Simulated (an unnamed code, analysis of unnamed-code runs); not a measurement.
# Vibrations at B_Si in SiC (F-43m)

Aim: the vibrational modes that B_Si brings to SiC (F-43m) at charge −1. Model: a cell of 54 host atoms with 1 Si taken out and 1 B put in, relaxed beforehand.

Method: plane-wave PAW DFT, PBE; finite-displacement force constants among the atoms nearest to a defect, the others at rest; PAW set soft_1, in the unnamed code.

## Step 1: The structure

The cell holds 54 atoms: 26 Si, 27 C and 1 B. Cell: a = 9.290 Å, b = 9.290 Å, c = 9.290 Å, α = 60.0°, β = 60.0°, γ = 60.0°. It derives from SiC (space group F-43m). Nearest the centre at fractional (0.333, 0.667, 0.667): B35 at 0.01 Å, C30 at 1.79 Å, C34 at 1.79 Å, C36 at 1.79 Å, C18 at 1.80 Å, Si47 at 3.05 Å, Si51 at 3.05 Å, Si53 at 3.05 Å. The cell carries charge −1.

The cell's shortest repeat is 9.3 Å.

## Step 2: Vibrational modes, charge −1

Displacing only the atoms next to the defect is far cheaper than the whole cell and serves for modes that stay there; each atom costs up to six self-consistent solves.

The 14 atoms nearest to the defect's light atom are displaced in turn, the others stay at rest.

The choice cuts a shell of neighbours at 3.06 Å, so modes on the outermost atoms depend on the cut, which can also split degenerate modes.

File phon.qm1/input.yaml:

```yaml
crystal:
  lattice:
    - [0.0, 6.56908479, 6.56908479]
    - [6.56908479, 0.0, 6.56908479]
    - [6.56908479, 6.56908479, 0.0]
  atoms:
    - { symbol: Si, position: [-0.00107810119, 0.00069487623, -0.00012865741] }
    - { symbol: C, position: [0.08191278412, 0.08436150938, 0.0835424507] }
    - { symbol: Si, position: [-0.00108861241, 0.00070059946, 0.33387306427] }
    - { symbol: C, position: [0.08188463742, 0.08452691123, 0.41683758707] }
    - { symbol: Si, position: [0.00215513737, -0.0036001057, 0.66740077972] }
    - { symbol: C, position: [0.08188897282, 0.08452068773, 0.75010577466] }
    - { symbol: Si, position: [-0.00107370211, 0.33469209613, -0.00013914827] }
    - { symbol: C, position: [0.08190195125, 0.41766833571, 0.08367384698] }
    - { symbol: Si, position: [-0.00146124842, 0.33431443498, 0.33346738002] }
    - { symbol: C, position: [0.08192717757, 0.41769698524, 0.41685828243] }
    - { symbol: Si, position: [-0.00146086645, 0.33431651871, 0.66701738123] }
    - { symbol: C, position: [0.0818910816, 0.41768008684, 0.75009533433] }
    - { symbol: Si, position: [0.00217865865, 0.66823235976, -0.00445437314] }
    - { symbol: C, position: [0.08190328986, 0.75092986951, 0.08368389745] }
    - { symbol: Si, position: [-0.00146058785, 0.6678578249, 0.33347581954] }
    - { symbol: C, position: [0.08189154899, 0.75093413135, 0.41684066949] }
    - { symbol: Si, position: [0.00215782313, 0.6682404959, 0.66740175248] }
    - { symbol: C, position: [0.09541242976, 0.74654522417, 0.74569570318] }
    - { symbol: Si, position: [0.33279246517, 0.00073354984, -8.203544e-05] }
    - { symbol: C, position: [0.41521908179, 0.08439778549, 0.08356680465] }
    - { symbol: Si, position: [0.33244687049, -0.00360758909, 0.33711331358] }
    - { symbol: C, position: [0.41515649729, 0.08451584039, 0.4168443454] }
    - { symbol: Si, position: [0.33244905364, -0.0036113798, 0.66740880623] }
    - { symbol: C, position: [0.41521043142, 0.08440466106, 0.75017507526] }
    - { symbol: Si, position: [0.33246172334, 0.33793926612, -0.00444863739] }
    - { symbol: C, position: [0.41517262969, 0.41765653175, 0.08368739374] }
    - { symbol: Si, position: [0.33208929056, 0.33430708004, 0.33347914922] }
    - { symbol: C, position: [0.41515953135, 0.41766985108, 0.41683753531] }
    - { symbol: Si, position: [0.33245223421, 0.3379512829, 0.66739835129] }
    - { symbol: C, position: [0.41075707446, 0.43120136384, 0.74569711281] }
    - { symbol: Si, position: [0.3324681638, 0.66822011669, -0.00444034447] }
    - { symbol: C, position: [0.41522985113, 0.75098987684, 0.08357141152] }
    - { symbol: Si, position: [0.33245512306, 0.66823170509, 0.33711673976] }
    - { symbol: C, position: [0.4107566458, 0.74654097717, 0.43035830088] }
    - { symbol: B, position: [0.33192355133, 0.66769991998, 0.66686930747] }
    - { symbol: C, position: [0.41076300874, 0.746533611, 0.74570701548] }
    - { symbol: Si, position: [0.6649626651, 0.00074159918, -9.326636e-05] }
    - { symbol: C, position: [0.74859516525, 0.08435915488, 0.08353318416] }
    - { symbol: Si, position: [0.66492194218, 0.00069784038, 0.3338637513] }
    - { symbol: C, position: [0.74858094683, 0.08436685427, 0.41686449125] }
    - { symbol: Si, position: [0.66494780587, 0.00075053035, 0.66774420334] }
    - { symbol: C, position: [0.74860401644, 0.08440955566, 0.75016512127] }
    - { symbol: Si, position: [0.66493741048, 0.33468779927, -0.00014077692] }
    - { symbol: C, position: [0.74859821051, 0.41768390424, 0.08353080267] }
    - { symbol: Si, position: [0.66492458972, 0.33469547703, 0.33386036706] }
    - { symbol: C, position: [0.7487434823, 0.417678635, 0.41682310138] }
    - { symbol: Si, position: [0.66060773299, 0.33795763282, 0.66738538721] }
    - { symbol: C, position: [0.74875043439, 0.41766971012, 0.75009257764] }
    - { symbol: Si, position: [0.66497118717, 0.66856206347, -8.638922e-05] }
    - { symbol: C, position: [0.74862840539, 0.75100106388, 0.08356019909] }
    - { symbol: Si, position: [0.66061552144, 0.6682363477, 0.3371028102] }
    - { symbol: C, position: [0.74874545199, 0.75093331185, 0.41683509733] }
    - { symbol: Si, position: [0.66061295211, 0.66823180766, 0.66740159346] }
    - { symbol: C, position: [0.7486149267, 0.75100615339, 0.75017142746] }
  host:
    repeats: [3, 3, 3]
    atoms:
      - { symbol: Si, position: [0.0, 0.0, 0.0] }
      - { symbol: C, position: [0.25, 0.25, 0.25] }
total_charge: -1
basis:
  ecutwfc: 420
  xc_grid: 2
hamiltonian:
  xc: pbe
  pseudopotentials: { kind: paw, paw: { folder: soft_1 } }
kpoints:
  mp_grid: { grid: [1, 1, 1] }
scf:
  occupations: { method: fermi_dirac, width: 0.01 }
  max_iter: 80
output: {}
checkpoint:
  read: "../qm1.relax_smeared.run"
  write: "../phon.qm1.run"
  compress: false
  write_wavefunctions: false
  write_every: 100000
phonons:
  supercell: [1, 1, 1]
  displaced_sites: [12, 17, 20, 22, 24, 28, 29, 30, 32, 33, 34, 35, 46, 52]
```

On the command line:

```console
$ dft run input.yaml --threads 4 --pin off --max-ram 7536MiB --backend cpu --events-out ev --progress --plain --runs-dir out
```

Numbers of over 12 decimals in the logs are rounded to 6 here.

Log:

```text
[... repeated set-up lines and file paths are left out, and long positions are rounded to six places ...]
Warning: at least one further symmetry operation maps every atom of the structure, as the run holds it, onto an atom to within 2.33e-5 (fractional), and is not used: no operation is sought that the atoms, as the run holds them, miss by more than 2.00e-5, [...]
Engine: dft, aarch64-unknown-linux-gnu
Pseudopotentials: kind: paw
Pseudopotential: Si, paw, valence charge 4, recommended cutoff 420 eV (normal), soft_1/Si.paw
Pseudopotential: C, paw, valence charge 4, recommended cutoff 420 eV (normal), soft_1/C.paw
Pseudopotential: B, paw, valence charge 3, recommended cutoff 420 eV (normal), soft_1/B.paw
Functional definition: PBE
  parameter kappa = 0.804
  parameter beta = 0.066725
  exchange = pbe_x(kappa = kappa, mu = beta*pi^2/3)
  correlation = pbe_c(beta = beta)
Crystal: 54 atoms, lattice volume = 566.950 Å³
Basis set: ecut = 420 eV, 11017 PW (Γ), exchange–correlation on 128×128×128 points (8 copies of the dense FFT grid, shifted against one another)
Bands: 162, of which v1, the nominal top of the filled ones, is band 108 counted from 1 (107 counted from 0)
Symmetry: 1 space group operations
k-points: 1
Non-local potential: Si, projectors of the file, l = 0: 2, l = 1: 2, l = 2: 1
Non-local potential: C, projectors of the file, l = 0: 2, l = 1: 2, l = 2: 1
Non-local potential: B, projectors of the file, l = 0: 2, l = 1: 2, l = 2: 1
PAW form: soft (Blöchl's): semilocal exchange-correlation on the pseudo side does not see the compensation charge
PAW one-centre angular grid: Si, 110 points (default); XC on 64 Gauss nodes
PAW one-centre angular grid: C, 110 points (default); XC on 64 Gauss nodes
PAW one-centre angular grid: B, 110 points (default); XC on 64 Gauss nodes
Initial density: read from a saved state, or passed on in memory by an earlier SCF of this step, an earlier step, the calling program or the single point that the run made first
Initial wavefunctions: those read from a saved state, or passed on in memory by an earlier step or the calling program
Functional: x = pbe(κ = 0.804, μ = 0.219515), c = pbe(β = 0.066725)
iter 1 solved again at ethr=1.56e-11 eV; its pass at ethr=3.10e-3 eV (dr2=3.37e-8 eV) is discarded
SCF iter   1: F=—  HF=-23448.276802 eV  |F-HF|=—  |Δ(HF+E_count)|=         —  Δρ=2.55e-6  dr2=3.37e-8  ethr=1.56e-11  ⟨swp⟩=1.0  Hψ=453  notcnv=0
preconditioner: auto → Resta (q_TF=auto, 2.323 Å⁻¹)  ε∞=5.1  [insulator: Δε(μ)=2.352 eV  Ē_g=11.290 eV  σ=0.010 eV  W_gap=1.00  n_scr=112 (ndim 8)  ℏωp=22.9 eV  f_vac=0.000  D(μ)=0.00/eV (n_scr^D=0)  ε∞_Penn≈5.1]
SCF iter   2: F=—  HF=-23448.276802 eV  |F-HF|=—  |Δ(HF+E_count)|=   9.44e-9  Δρ=1.60e-6  dr2=1.41e-8  ethr=1.56e-11  ⟨swp⟩=1.0  Hψ=162  notcnv=0
SCF iter   3: F=—  HF=-23448.276802 eV  |F-HF|=—  |Δ(HF+E_count)|=   7.58e-9  Δρ=2.37e-7  dr2=4.21e-10  ethr=6.53e-12  ⟨swp⟩=3.0  Hψ=326  notcnv=0
SCF iter   4: F=-23448.276802 eV  HF=-23448.276802 eV  |F-HF|=2.18e-11  |Δ(HF+E_count)|=  7.28e-12  Δρ=7.42e-8  dr2=2.50e-11  ethr=1.00e-12  ⟨swp⟩=5.0  Hψ=524  notcnv=0
SCF 1 converged in 4 iterations: F = -23448.276802 eV  dr2 = 2.50e-11
[...]
SCF 2 converged in 8 iterations: F = -23448.276725 eV  dr2 = 5.56e-13
[...]
SCF 3 converged in 5 iterations: F = -23448.276726 eV  dr2 = 3.78e-12
[...]
SCF 4 converged in 8 iterations: F = -23448.276723 eV  dr2 = 7.04e-13
[...]
SCF 5 converged in 5 iterations: F = -23448.276724 eV  dr2 = 3.81e-12
[...]
SCF 6 converged in 8 iterations: F = -23448.276725 eV  dr2 = 5.04e-13
[...]
SCF 7 converged in 5 iterations: F = -23448.276726 eV  dr2 = 3.70e-12
[...]
SCF 8 converged in 7 iterations: F = -23448.276739 eV  dr2 = 4.80e-12
[...]
SCF 9 converged in 5 iterations: F = -23448.276736 eV  dr2 = 1.66e-12
[...]
SCF 10 converged in 7 iterations: F = -23448.276737 eV  dr2 = 5.40e-12
[...]
SCF 11 converged in 5 iterations: F = -23448.276738 eV  dr2 = 1.60e-12
[...]
SCF 12 converged in 7 iterations: F = -23448.276736 eV  dr2 = 5.07e-12
[...]
SCF 13 converged in 5 iterations: F = -23448.276739 eV  dr2 = 1.59e-12
[...]
SCF 14 converged in 7 iterations: F = -23448.276756 eV  dr2 = 4.06e-12
[...]
SCF 81 converged in 5 iterations: F = -23448.276725 eV  dr2 = 4.44e-12
[...]
SCF 82 converged in 8 iterations: F = -23448.276723 eV  dr2 = 6.18e-13
[...]
SCF 83 converged in 5 iterations: F = -23448.276728 eV  dr2 = 4.43e-12
[...]
SCF 84 converged in 8 iterations: F = -23448.276725 eV  dr2 = 5.84e-13
[...]
SCF 85 converged in 5 iterations: F = -23448.276726 eV  dr2 = 4.99e-12
SCF converged after 4 iterations
Free energy (F): -23448.276802 eV
Harris-Foulkes:  -23448.276802 eV  (|F-HF|=2.18e-11)
Internal energy: -23448.276802 eV  (E = F + TS)
E sigma→0 (E₀):  -23448.276802 eV
Fermi energy:    10.604845 eV
--- Per-component energies (eV) ---
  E_band       = 756.941554
  E_kinetic    = 3632.858505
  E_local      = -2659.127715  (includes V_loc(G=0)·N_el)
  E_nonlocal   = 1187.836612
  E_hartree    = 887.657383
  E_xc         = -2826.116050
  E_vxc        = -2921.695111  (∫ρ·V_xc dr)
  E_paw        = -16084.133698  (= ΣΔE_a)
  E_vpaw       = -258.246881  (= ΣTr[D̂ρ^β])
  E_aug_tail   = 0.001383  (compensation charges beyond the density's cutoff)
  E_ewald      = -7587.253222
  E_smearing   = -0.000000  (= −TS)
  E_closure    = 0.000000  (closes the sum)
  E_deformation_potential = -17.593685  (in the stress; not in F)
  Σ components = -23448.276802   (vs F -23448.276802, Δ=0.00e0)
--- Forces (eV/Å), atoms counted from 1 ---
  atom   1  Si     0.00038780    -0.00002083     0.00012590
  atom   2  C     -0.00018542    -0.00012059     0.00023899
  [... 15 atoms left out ...]
  atom  18  C      0.00071849    -0.00024682    -0.00077265
  [... 6 atoms left out ...]
  atom  25  Si     0.00041516    -0.00064251     0.00078226
  [... 3 atoms left out ...]
  atom  29  Si     0.00040861    -0.00014975     0.00031474
  atom  30  C     -0.00068800     0.00061360    -0.00071495
  [... 3 atoms left out ...]
  atom  34  C     -0.00096884    -0.00027955     0.00045567
  atom  35  B      0.00003491    -0.00067369     0.00041369
  atom  36  C      0.00058363     0.00032166     0.00017898
  [... 10 atoms left out ...]
  atom  47  Si     0.00035036     0.00029684    -0.00037820
  [... 3 atoms left out ...]
  atom  51  Si     0.00104151    -0.00024004    -0.00086265
  [... 1 atom left out ...]
  atom  53  Si    -0.00035914    -0.00093393    -0.00009498
  [... 1 atom left out ...]
  max |Σ_I F_I| component: 9.61e-7 eV/Å
--- Band table (eV) ---
  k-point 0: bands = ["-6.0286", "-4.0672", "-4.0337", "-4.0336", [... 154 left out ...] "16.8080", "16.8081", "18.2174", "18.2174"]
--- Phonons: 84 displaced members + reference (amplitude 0.0025 Å, Σ member SCF iterations 531) ---
  symmetry images taken by strict's conditions (phonons.symmetry_images: auto; settled by no image being taken that strict refuses)
  force constants formed among 14 of 54 sites (Si 12, C 17, Si 20, Si 22, Si 24, Si 28, C 29, Si 30, Si 32, C 33, B 34, C 35, Si 46, Si 52); the other 40 at rest. The modes move the named sites alone.
  the frequencies, the zero-point energy and the sums are of the block with the acoustic sum rule laid on its rows. Row sums over every site: 1.3e-4 eV/Å² at the most
  transpose residual: 1.1e-4 eV/Å²
  largest component of a force at the reference: 1.3e-3 eV/Å on a named site, 1.2e-3 eV/Å on a site at rest
  frequencies among the named sites at Γ of the cell (cm⁻¹): 335.42 337.94 352.17 360.38 377.99 407.01 411.97 412.52 417.96 441.05 446.06 449.15 457.49 462.46 467.53 468.36 477.77 485.98 488.90 494.16 494.54 503.18 504.54 514.73 526.43 533.58 544.08 569.07 [...]
  unstable modes among the named sites: 0
  frequencies as built, with no sum rule (cm⁻¹): 335.42 337.94 352.17 360.38 377.99 407.01 411.97 412.52 417.96 441.05 446.06 449.15 457.49 462.46 467.53 468.36 477.77 485.98 488.90 494.16 494.54 503.18 504.54 514.73 526.43 533.58 544.08 569.07 586.44 590.03 [...]
  zero-point energy: 1.409077 eV/cell   skipped modes (ω ≤ 0): 0
  not written: the harmonic force-constant file, the file of eigenvectors (these modes' are written with the force constants), the density of states and the dispersion, which are of every site
```

It took 2.4 min on 4 threads of Arm Neoverse V2, shared host; peak memory 0.67 GiB; 9 min of CPU time.

In the SCF lines HF is the Harris–Foulkes energy and dr2 the Hartree energy of the density residual, in eV; the loop may stop once dr2 is under the threshold and the program's other checks hold. Hψ counts applications of the Hamiltonian.

Frequencies (cm⁻¹): 335, 338, 352, 360, 378, 407, 412, 413, 418, 441, 446, 449, 457, 462, 468, 468, 478, 486, 489, 494, 495, 503, 505, 515, 526, 534, 544, 569, 586, 590, 616, 620, 626, 713, 714, 731, 739, 779, 781, 828, 831, 833.

The highest modes, neighbours within 0.3 cm⁻¹ together, with the atoms that hold the largest share of the mass-weighted motion:

```csv
mode (cm⁻¹),modes,mostly on,share
833,1,4 C atoms,0.72
831,1,4 C atoms,0.72
828,1,4 C atoms,0.72
781,1,4 C atoms,0.86
779,1,4 C atoms,0.86
739,1,4 C atoms,0.76
731,1,3 C atoms,0.84
714,1,4 C atoms,0.86
713,1,4 C atoms,0.88
626,1,2 C atoms,0.69
620,1,3 C atoms,0.62
616,1,C18,0.44
```

Displacements in the mode at 833 cm⁻¹, the longest set to 1:

```csv
atom,x,y,z
C30,-0.72,-0.06,0.69
C36,-0.69,-0.06,0.72
B35,0.60,0.05,-0.60
C34,-0.16,0.49,0.16
C18,-0.19,-0.41,0.19
Si31,0.09,0.05,-0.13
Si25,0.13,0.05,-0.09
Si47,0.09,-0.03,-0.12
```

The same force constants with one atom's mass changed (harmonic; one of equivalent atoms and modes; a selection: the three modes with most weight on each atom were tried, and rows pass where the shift fits the atom's share).

| atom | mass (u) | new mass (u) | mode (cm⁻¹) | with the new mass (cm⁻¹) | old over new |
| --- | --- | --- | --- | --- | --- |
| B35 | 10.810 | 10.013 | 590 | 598 | 0.987 |
| B35 | 10.810 | 10.013 | 586 | 593 | 0.990 |
| B35 | 10.810 | 10.013 | 544 | 549 | 0.991 |
| C30 | 12.011 | 13.003 | 781 | 771 | 1.013 |
| C30 | 12.011 | 14.003 | 781 | 763 | 1.023 |

## Step 3: Outcome

```json
{
 "atoms displaced": "14",
 "highest modes": "833, 831, 828, 781 cm⁻¹",
 "highest mode lies on": "4 C atoms, share 0.72"
}
```

The highest mode among the displaced atoms lies at 833 cm⁻¹, with a share of 0.72 on 4 C atoms. No mode lies more than 3 % above the host's highest zone-centre mode (944 cm⁻¹, from a linear-response run of the host's unit cell, which may be at another functional or a lower cutoff, so it is good to some per cent); those near or below it would mix with host modes that the held atoms shut out, so they aren't local modes for certain. In the relaxed cell the nearest neighbours of C30 are B35 at 1.79 Å, Si47 at 1.90 Å and Si29 at 1.90 Å. Limits: harmonic modes at zero temperature, the far atoms held, one cell of 54 atoms sampled at the zone centre, and PBE's own bond lengths, which move frequencies by a few per cent.

[Logs are printed without paths, hosts, clocks, repeated set-up lines and the standing remarks that a program may print on its own settings, such as how far it seeks lower states.]

[Hosts, paths, dates, database ids (printed as entryN), source tags and the programs' standing remarks are cut or masked in the printed files.]

[For some hosts the program warned that the k-mesh of the response run may be too coarse for force constants and the static dielectric constant; such warnings are not shown here.]
